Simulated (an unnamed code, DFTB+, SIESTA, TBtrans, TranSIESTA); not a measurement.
# Green-function transport: 1,5-pentanedithiolate between two C chains, part 4 of 7

A study of how the conductance of 1,5-pentanedithiolate between two C chains changes with the level of theory. The current runs along the third cell vector; the first and last atoms are layers of the leads.

SIESTA 5.4.2, TranSIESTA 5.4.2, TBtrans 5.4.2, the unnamed code and DFTB+ 25.1 with libNEGF; PBE, numerical atomic orbitals (DZP), PseudoDojo norm-conserving files converted to PSML; other levels are named step by step (the session's first sound run).

So far. Step 7 (Transmission and current under bias, case PBE, DZP …): The current is 0.132 μA for both spins, so I/V is 0.00566 G0. TBtrans prints one spin, half of that. By hand: Landauer's sum over the window from -0.15 to 0.15 eV: T at five even points is 0.0110, 0.00752, 0.00502, 0.00325, 0.00205, Simpson's rule gives a mean of 0.00551, and I ≈ 77.48 µS × 0.00551 × 0.3 V = 0.128 μA, with sharp Fermi edges.

### Step 9. Transmission and current under bias, case PBE, DZP, bias 0.6 V

This step: PBE, numerical atomic orbitals (DZP), PseudoDojo norm-conserving files converted to PSML; open system by non-equilibrium Green functions (TBtrans 5.4.2).

TBT.fdf

```
TS.Voltage 0.6 eV
%block TBT.k
  1 0 0 0.0
  0 1 0 0.0
  0 0 1 0.0
%endblock TBT.k
%block TBT.Contour.line
  from -2.0125 eV to 2.0125 eV
  delta 0.025 eV
  method mid-rule
%endblock TBT.Contour.line
TBT.T.Bulk true
TBT.DOS.Gf true
TBT.T.Eig 3
TBT.Elecs.Eta 0.0001 eV
TBT.DOS.A true
TBT.Current.Orb true
%include DEV.fdf
```

The run is started by

```sh
$ OMP_NUM_THREADS=1 mpirun -n 2 tbtrans TBT.fdf > dzp.tbt0.6.out
```

Output:

```text
[set-up: chosen lines alone; mixer, timer, moment and ruler lines and repeats of a warning are left out throughout]
                           *  WELCOME TO TBtrans  *
reinit: Reading from file TBT.fdf
reinit: System Label: DEV
tbt: Number of transport k-points = 1
tbt: Electronic temperature (reference)             =  300.0000 K
tbt: Voltage                                        =    0.6000 Volts
tbt:           >> Electrodes <<
tbt: >> Left
tbt:   Chemical shift                               =    0.300000 eV
tbt:   Electronic temperature                       =  300.000000 K
[...]
tbt:   Electronic temperature                       =  300.000000 K
tbt:   Electrode self-energy imaginary Eta          =  0.1000E-03 eV
ts:              >> TBtrans contour <<
 Left principal cell is perfect!
 Right principal cell is perfect!
Region (21): [A]-device
  [ 7 -- 27 ]
  [ 1 -- 6 ]
  [ 7 -- 15 ]
  [ 28 -- 33 ]
  [ 19 -- 27 ]
Region (4): [TRI] device region
tbt: Estimated file size of DEV.TBT.nc: 16.004 MB
[...]
Currents (ensure entire Fermi function window):
Left -> Right, V [V] / I [A]: 0.600000     V / 0.144420E-06 A
Left -> Right, V [V] / P [W]: 0.600000     V / -.644268E-07 W
```

One spin; bias 0.6 V. The transmission by energy, zero at the mean Fermi level:

energy (eV), transmission and a bar:
```
   -2.000     0.0714 ########################
   -1.900     0.0725 #########################
   -1.800     0.0741 #########################
   -1.700     0.0764 ##########################
   -1.600     0.0791 ###########################
   -1.500     0.0819 ############################
   -1.400     0.0846 #############################
   -1.300     0.0867 ##############################
   -1.200     0.0875 ##############################
   -1.100     0.0866 ##############################
   -1.000     0.0833 #############################
   -0.900     0.0774 ###########################
   -0.800     0.0690 ########################
   -0.700     0.0588 ####################
   -0.600     0.0476 ################
   -0.500     0.0366 #############
   -0.400     0.0267 #########
   -0.300     0.0184 ######
   -0.200     0.0120 ####
   -0.100     0.0075 ###
    0.000     0.0044 #
    0.100     0.0024 #
    0.200     0.0013 
    0.300     0.0006 
    0.400     0.0003 
    0.500     0.0001 
    0.600     0.0000 
    0.700     0.0000 
    0.800     0.0000 
    0.900     0.0000 
    1.000     0.0000 
    1.100     0.0001 
    1.200     0.0001 
    1.300     0.0000 
    1.400     0.0000 
    1.500     0.0000 
    1.600     0.0000 
    1.700     0.0000 
    1.800     0.0000 
    1.900     0.0001 
    2.000     0.0001
```

The current is 0.289 μA for both spins, so I/V is 0.00621 G0. TBtrans prints one spin, half of that. By hand: Landauer's sum over the window from -0.3 to 0.3 eV: T at five even points is 0.0184, 0.00955, 0.00438, 0.00177, 6.1e-4, Simpson's rule gives a mean of 0.00609, and I ≈ 77.48 µS × 0.00609 × 0.6 V = 0.283 μA, with sharp Fermi edges.

### Step 10. Self-consistent junction under bias, bias 0.9 V

This step: PBE, numerical atomic orbitals (DZP), PseudoDojo norm-conserving files converted to PSML; open system by non-equilibrium Green functions (TranSIESTA 5.4.2).

The bias moves on to 0.9 V from the last converged density.

DEV.fdf

```
SystemLabel DEV
NumberOfAtoms 33
NumberOfSpecies 3
%block ChemicalSpeciesLabel
  1 6 C
  2 16 S
  3 1 H
%endblock ChemicalSpeciesLabel
LatticeConstant 1.0 Ang
%block LatticeVectors
  11.267724 0.000000 0.000000
  0.000000 11.037200 0.000000
  0.000000 0.000000 28.819213
%endblock LatticeVectors
AtomicCoordinatesFormat Ang
%block AtomicCoordinatesAndAtomicSpecies
  5.633862 5.518600 0.640000 1
  5.633862 5.518600 1.920000 1
  5.633862 5.518600 3.200000 1
  5.633862 5.518600 4.480000 1
  5.633862 5.518600 5.760000 1
  5.633862 5.518600 7.040000 1
  5.633862 5.518600 8.320000 1
  5.633862 5.518600 9.600000 1
  6.340833 4.129603 10.395851 2
  8.014311 5.021763 11.864258 3
  8.014085 3.250012 11.869114 3
  7.371586 4.136018 11.890218 1
  6.502339 4.138082 13.144855 1
  5.853931 5.023326 13.152794 3
  5.851157 3.254854 13.153084 3
  8.017724 5.019171 14.409606 3
  7.365619 4.137176 14.409608 1
  8.015751 3.253722 14.409609 3
  5.851149 3.254866 15.666130 3
  5.853942 5.023339 15.666425 3
  6.502340 4.138088 15.674361 1
  7.371588 4.136012 16.928998 1
  8.014079 3.250000 16.950098 3
  8.014321 5.021750 16.954961 3
  6.340835 4.129602 18.423365 2
  5.633862 5.518600 19.219213 1
  5.633862 5.518600 20.499213 1
  5.633862 5.518600 21.779213 1
  5.633862 5.518600 23.059213 1
  5.633862 5.518600 24.339213 1
  5.633862 5.518600 25.619213 1
  5.633862 5.518600 26.899213 1
  5.633862 5.518600 28.179213 1
%endblock AtomicCoordinatesAndAtomicSpecies
XC.Functional GGA
XC.Authors PBE
PAO.BasisSize DZP
PAO.EnergyShift 0.01 Ry
PAO.SplitNorm 0.15
Mesh.Cutoff 250 Ry
ElectronicTemperature 300 K
Spin non-polarized
MaxSCFIterations 120
SCF.MustConverge true
SCF.DM.Tolerance 0.002
SCF.H.Tolerance 0.03 eV
TS.SCF.DM.Tolerance 0.0001
TS.SCF.H.Tolerance 3.675e-04 Ry
SCF.Mixer.Method Pulay
SCF.Mixer.Weight 0.1
SCF.Mixer.History 4
WriteMullikenPop 1
%block kgrid.MonkhorstPack
  1 0 0 0.0
  0 1 0 0.0
  0 0 6 0.0
%endblock kgrid.MonkhorstPack
%block TS.Elecs
  Left
  Right
%endblock TS.Elecs
%block TS.Elec.Left
  HS ELEC.TSHS
  chemical-potential Left
  semi-inf-direction -A3
  electrode-position 1
  bulk true
  Eta 0.0001 eV
  Out-of-core true
  tbt.Out-of-core false
%endblock TS.Elec.Left
%block TS.Elec.Right
  HS ELEC.TSHS
  chemical-potential Right
  semi-inf-direction +A3
  electrode-position end -1
  bulk true
  Eta 0.0001 eV
  Out-of-core true
  tbt.Out-of-core false
%endblock TS.Elec.Right
%block TS.ChemPots
  Left
  Right
%endblock TS.ChemPots
%block TS.ChemPot.Left
  mu V/2
  contour.eq
    begin
      C-Left
      T-Left
    end
%endblock TS.ChemPot.Left
%block TS.Contour.C-Left
  part circle
  from -40.0 eV + V/2 to -10 kT + V/2
  points 25
  method g-legendre
%endblock TS.Contour.C-Left
%block TS.Contour.T-Left
  part tail
  from prev to inf
  points 10
  method g-fermi
%endblock TS.Contour.T-Left
%block TS.ChemPot.Right
  mu -V/2
  contour.eq
    begin
      C-Right
      T-Right
    end
%endblock TS.ChemPot.Right
%block TS.Contour.C-Right
  part circle
  from -40.0 eV - V/2 to -10 kT - V/2
  points 25
  method g-legendre
%endblock TS.Contour.C-Right
%block TS.Contour.T-Right
  part tail
  from prev to inf
  points 10
  method g-fermi
%endblock TS.Contour.T-Right
TS.Elecs.Neglect.Principal true
TS.Contours.Eq.Pole 2.5 eV
%block TS.Contours.nEq
  neq
%endblock TS.Contours.nEq
%block TS.Contour.nEq.neq
  part line
  from -|V|/2 - 5 kT to |V|/2 + 5 kT
  delta 0.02 eV
  method mid-rule
%endblock TS.Contour.nEq.neq
SaveElectrostaticPotential true
DM.UseSaveDM true
SolutionMethod transiesta
TS.Voltage 0.9 eV
TS.SCF.dQ.Converge false
TS.Contours.nEq.Eta 0.005 eV
```

The run is started by

```sh
$ OMP_NUM_THREADS=1 mpirun -n 2 siesta DEV.fdf > dzp.scf0.9.out
```

Output:

```text
[...]
initatomlists: Number of atoms, orbitals, and projectors:     33   349   254
siesta: k-grid: Number of k-points = 4
ts: Voltage                                         =    0.9000 Volts
Attempting to read DM, EDM from TSDE file... Succeeded...
InitMesh: MESH = 108 x 108 x 288 = 3359232
[...]
iscf     Eharris(eV)        E_KS(eV)     FreeEng(eV)     dDmax    Ef(eV) dHmax(eV)
[...]
ts-scf:    9    -5403.420093    -5403.425949    -5403.425949  0.000238 -4.668307  0.002573
ts-q:    56.295    22.488     1.572    22.488     1.566  0.561E-02
[...]
ts-q:    56.295    22.488     1.572    22.488     1.566  0.547E-02
ts-scf:   12    -5403.422889    -5403.423862    -5403.423862  0.000082 -4.668307  0.000591
[...]
SCF Convergence by DM+H criterion
max |DM_out - DM_in|         :     0.0000822222
max |H_out - H_in|      (eV) :     0.0005912601
     Q(TS) - Q(dev)          :     0.0054706086
SCF cycle converged after 12 iterations
Total charge                  [Q]  :    106.00547
Excess charge                [dQ]  :  5.47061E-03
siesta:         Total =   -4172.248360
siesta:         Fermi =      -4.668307
dhscf: Vacuum level (max, mean) =    0.433219   -0.327839 eV
Job completed
```

Electrostatic, mean over the points within 1.5 Å of the atoms' projections. Table of potential energy less that at 0 V, bias 0.9 V by z:

z (Å), potential energy less that at 0 V, bias 0.9 V (eV) and a bar from the least value:
```
        0      0.450 ##############################
        1      0.438 ##############################
        2      0.426 #############################
        3      0.414 #############################
        4      0.404 ############################
        5      0.397 ############################
        6      0.395 ############################
        7      0.397 ############################
        8      0.384 ############################
        9      0.373 ###########################
       10      0.361 ###########################
       11      0.306 #########################
       12      0.218 ######################
       13      0.124 ###################
       14      0.035 ################
       15     -0.055 #############
       16     -0.146 ##########
       17     -0.239 #######
       18     -0.323 ####
       19     -0.368 ###
       20     -0.378 ##
       21     -0.389 ##
       22     -0.399 #
       23     -0.398 ##
       24     -0.401 #
       25     -0.409 #
       26     -0.419 #
       27     -0.431 
       28     -0.443
```

The open region is not held to a fixed charge; it ends 0.0055 electron over neutrality, which is small.

### Step 11. Transmission and current under bias, case PBE, DZP, bias 0.9 V

This step: PBE, numerical atomic orbitals (DZP), PseudoDojo norm-conserving files converted to PSML; open system by non-equilibrium Green functions (TBtrans 5.4.2).

TBT.fdf, as its differences from that of step 9:

```diff
@@ -1,2 +1,2 @@
-TS.Voltage 0.6 eV
+TS.Voltage 0.9 eV
 %block TBT.k
```

The run is started by

```sh
$ OMP_NUM_THREADS=1 mpirun -n 2 tbtrans TBT.fdf > dzp.tbt0.9.out
```

Output:

```text
[set-up: chosen lines alone; mixer, timer, moment and ruler lines and repeats of a warning are left out throughout]
                           *  WELCOME TO TBtrans  *
reinit: Reading from file TBT.fdf
reinit: System Label: DEV
tbt: Number of transport k-points = 1
tbt: Electronic temperature (reference)             =  300.0000 K
tbt: Voltage                                        =    0.9000 Volts
tbt:           >> Electrodes <<
tbt: >> Left
tbt:   Chemical shift                               =    0.450000 eV
tbt:   Electronic temperature                       =  300.000000 K
[...]
tbt:   Electronic temperature                       =  300.000000 K
tbt:   Electrode self-energy imaginary Eta          =  0.1000E-03 eV
ts:              >> TBtrans contour <<
 Left principal cell is perfect!
 Right principal cell is perfect!
Region (21): [A]-device
  [ 7 -- 27 ]
  [ 1 -- 6 ]
  [ 7 -- 15 ]
  [ 28 -- 33 ]
  [ 19 -- 27 ]
Region (4): [TRI] device region
tbt: Estimated file size of DEV.TBT.nc: 16.004 MB
[...]
Currents (ensure entire Fermi function window):
Left -> Right, V [V] / I [A]: 0.900000     V / 0.226596E-06 A
Left -> Right, V [V] / P [W]: 0.900000     V / -.161707E-06 W
```

One spin; bias 0.9 V. The transmission by energy, zero at the mean Fermi level:

energy (eV), transmission and a bar:
```
   -2.000     0.0740 ###########################
   -1.900     0.0748 ###########################
   -1.800     0.0761 ###########################
   -1.700     0.0779 ############################
   -1.600     0.0799 #############################
   -1.500     0.0817 #############################
   -1.400     0.0830 ##############################
   -1.325     0.0832 ##############################
   -1.300     0.0831 ##############################
   -1.200     0.0817 #############################
   -1.100     0.0782 ############################
   -1.000     0.0726 ##########################
   -0.900     0.0651 #######################
   -0.800     0.0562 ####################
   -0.700     0.0467 #################
   -0.600     0.0372 #############
   -0.500     0.0284 ##########
   -0.400     0.0207 #######
   -0.300     0.0144 #####
   -0.200     0.0095 ###
   -0.100     0.0059 ##
    0.000     0.0035 #
    0.100     0.0019 #
    0.200     0.0009 
    0.300     0.0004 
    0.400     0.0002 
    0.500     0.0000 
    0.600     0.0000 
    0.700     0.0000 
    0.800     0.0000 
    0.900     0.0001 
    1.000     0.0001 
    1.100     0.0001 
    1.200     0.0001 
    1.300     0.0001 
    1.400     0.0001 
    1.500     0.0001 
    1.600     0.0000 
    1.700     0.0000 
    1.800     0.0000 
    1.900     0.0000 
    2.000     0.0001
```

The current is 0.453 μA for both spins, so I/V is 0.00650 G0. TBtrans prints one spin, half of that.

### Step 12. Current against voltage, case PBE, DZP

This step: PBE, numerical atomic orbitals (DZP), PseudoDojo norm-conserving files converted to PSML; open system by non-equilibrium Green functions (SIESTA post-processed).

The currents of all voltages are gathered, beside the estimate that a fixed zero-bias T(E) would give.

Current through one cell, both spins against bias:

```
bias (V)  self-consistent (μA)  from the zero-bias transmission (μA)
   0.000                     0                                     0
   0.300                 0.132                                 0.138
   0.600                 0.289                                 0.350
   0.900                 0.453                                 0.713
```

### Step 13. The junction at zero bias, case basis SZ

This step: PBE, numerical atomic orbitals (SZ), PseudoDojo norm-conserving files converted to PSML; open system by non-equilibrium Green functions (TranSIESTA 5.4.2).

Changed here: basis SZ. A smaller basis is cheaper as a rule and a larger one more complete; the conductance shows what that is worth. The electrode was run again at this level first.

DEV.fdf, as its differences from that of step 10:

```diff
@@ -52,3 +52,3 @@
 XC.Authors PBE
-PAO.BasisSize DZP
+PAO.BasisSize SZ
 PAO.EnergyShift 0.01 Ry
@@ -58,3 +58,3 @@
 Spin non-polarized
-MaxSCFIterations 120
+MaxSCFIterations 200
 SCF.MustConverge true
@@ -63,6 +63,6 @@
 TS.SCF.DM.Tolerance 0.0001
-TS.SCF.H.Tolerance 3.675e-04 Ry
+TS.SCF.H.Tolerance 2.205e-04 Ry
 SCF.Mixer.Method Pulay
 SCF.Mixer.Weight 0.1
-SCF.Mixer.History 4
+SCF.Mixer.History 10
 WriteMullikenPop 1
@@ -155,3 +155,3 @@
 SolutionMethod transiesta
-TS.Voltage 0.9 eV
+TS.Voltage 0 eV
 TS.SCF.dQ.Converge false
```

The run is started by

```sh
$ OMP_NUM_THREADS=1 mpirun -n 2 siesta DEV.fdf > szp.scf0.out
```

Output:

```text
[...]
initatomlists: Number of atoms, orbitals, and projectors:     33   102   254
siesta: k-grid: Number of k-points = 4
ts: Voltage                                         =    0.0000 Volts
Attempting to read DM, EDM from TSDE file... Failed...
Attempting to read DM from file... Failed...
InitMesh: MESH = 108 x 108 x 288 = 3359232
[...]
iscf     Eharris(eV)        E_KS(eV)     FreeEng(eV)     dDmax    Ef(eV) dHmax(eV)
[...]
ts-scf:    8    -5245.483004    -5245.468730    -5245.468730  0.000736 -7.536841  0.014513
[...]
ts-q:    56.451    22.863     1.273    22.863     1.273  0.221E-01
ts-scf:   11    -5245.461178    -5245.459068    -5245.459068  0.000061 -7.536841  0.001198
[...]
SCF Convergence by DM+H criterion
max |DM_out - DM_in|         :     0.0000607254
max |H_out - H_in|      (eV) :     0.0011979171
     Q(TS) - Q(dev)          :     0.0220520044
SCF cycle converged after 11 iterations
Total charge                  [Q]  :    106.02205
Excess charge                [dQ]  :  2.20520E-02
siesta:         Total =   -4128.017322
siesta:         Fermi =      -7.536841
dhscf: Vacuum level (max, mean) =    0.166363   -0.690611 eV
Job completed
```

Numbers from this step:

```yaml
orbitals: 102
excess_charge_of_the_open_region: 0.0221 e
```

The open region is not held to a fixed charge; it ends 0.022 electron over neutrality, which is small. The largest force on an atom between the electrode layers and over 3 Å from them is 5.0 eV/Å, so this geometry lies far from its minimum at this level.

### Step 14. T(E) at 0 V, case basis SZ

This step: PBE, numerical atomic orbitals (SZ), PseudoDojo norm-conserving files converted to PSML; open system by non-equilibrium Green functions (TBtrans 5.4.2).

TBT.fdf, as its differences from that of step 11:

```diff
@@ -1,2 +1,2 @@
-TS.Voltage 0.9 eV
+TS.Voltage 0 eV
 %block TBT.k
```

The run is started by

```sh
$ OMP_NUM_THREADS=1 mpirun -n 2 tbtrans TBT.fdf > szp.tbt0.out
```

Output:

```text
[set-up: chosen lines alone; mixer, timer, moment and ruler lines and repeats of a warning are left out throughout]
                           *  WELCOME TO TBtrans  *
reinit: Reading from file TBT.fdf
reinit: System Label: DEV
tbt: Number of transport k-points = 1
tbt: Electronic temperature (reference)             =  300.0000 K
tbt: No applied bias
tbt:           >> Electrodes <<
tbt: >> Left
tbt:   Chemical shift                               =    0.000000 eV
tbt:   Electronic temperature                       =  300.000000 K
[...]
tbt:   Electronic temperature                       =  300.000000 K
tbt:   Electrode self-energy imaginary Eta          =  0.1000E-03 eV
ts:              >> TBtrans contour <<
 Left principal cell is perfect!
 Right principal cell is perfect!
Region (21): [A]-device
  [ 7 -- 27 ]
  [ 1 -- 6 ]
  [ 7 -- 15 ]
  [ 28 -- 33 ]
  [ 19 -- 27 ]
Region (4): [TRI] device region
tbt: Estimated file size of DEV.TBT.nc: 1.357 MB
[...]
Currents (ensure entire Fermi function window):
Left -> Right, V [V] / I [A]:  0.00000     V /  0.00000     A
Left -> Right, V [V] / P [W]:  0.00000     V /  0.00000     W
```

One spin. Transmission against energy, zero at the Fermi level:

```
energy (eV)  transmission
     -2.000        0.0311
     -1.900        0.0317
     -1.800        0.0327
     -1.700        0.0339
     -1.600        0.0353
     -1.500        0.0368
     -1.400        0.0384
     -1.300        0.0398
     -1.200        0.0409
     -1.100        0.0415
     -1.050        0.0415
     -1.000        0.0414
     -0.900        0.0404
     -0.800        0.0383
     -0.700        0.0352
     -0.600        0.0311
     -0.500        0.0263
     -0.400        0.0212
     -0.300        0.0163
     -0.200        0.0119
     -0.100       0.00822
      0.000       0.00541
      0.100       0.00338
      0.200       0.00200
      0.300       0.00112
      0.400        5.8e-4
      0.500        2.8e-4
      0.600        1.2e-4
      0.700        4.4e-5
      0.800        1.3e-5
      0.900        4.2e-6
      1.000        3.3e-6
      1.100        4.2e-6
      1.200        4.3e-6
      1.300        3.4e-6
      1.400        3.0e-6
      1.500        5.1e-6
      1.600        1.3e-5
      1.700        2.9e-5
      1.800        5.7e-5
      1.900        1.0e-4
      2.000        1.7e-4
```

The conductance is 0.00550 G0, 1.9 % over that of the case PBE, DZP. At the Fermi level one eigenchannel carries it, with T = 0.0054. The thermopower is positive, since T(E) falls through the Fermi level.

[end of part 4 of 7]

[Logs are printed without paths, hosts, clocks, repeated set-up lines and the standing remarks that a program may print on its own settings, such as how far it seeks lower states.]

[Hosts, paths, dates, database ids (printed as entryN), source tags and the programs' standing remarks are cut or masked in the printed files.]

[The hand estimate by Mott's formula is printed only where it lies within 25 % of the full integral.]
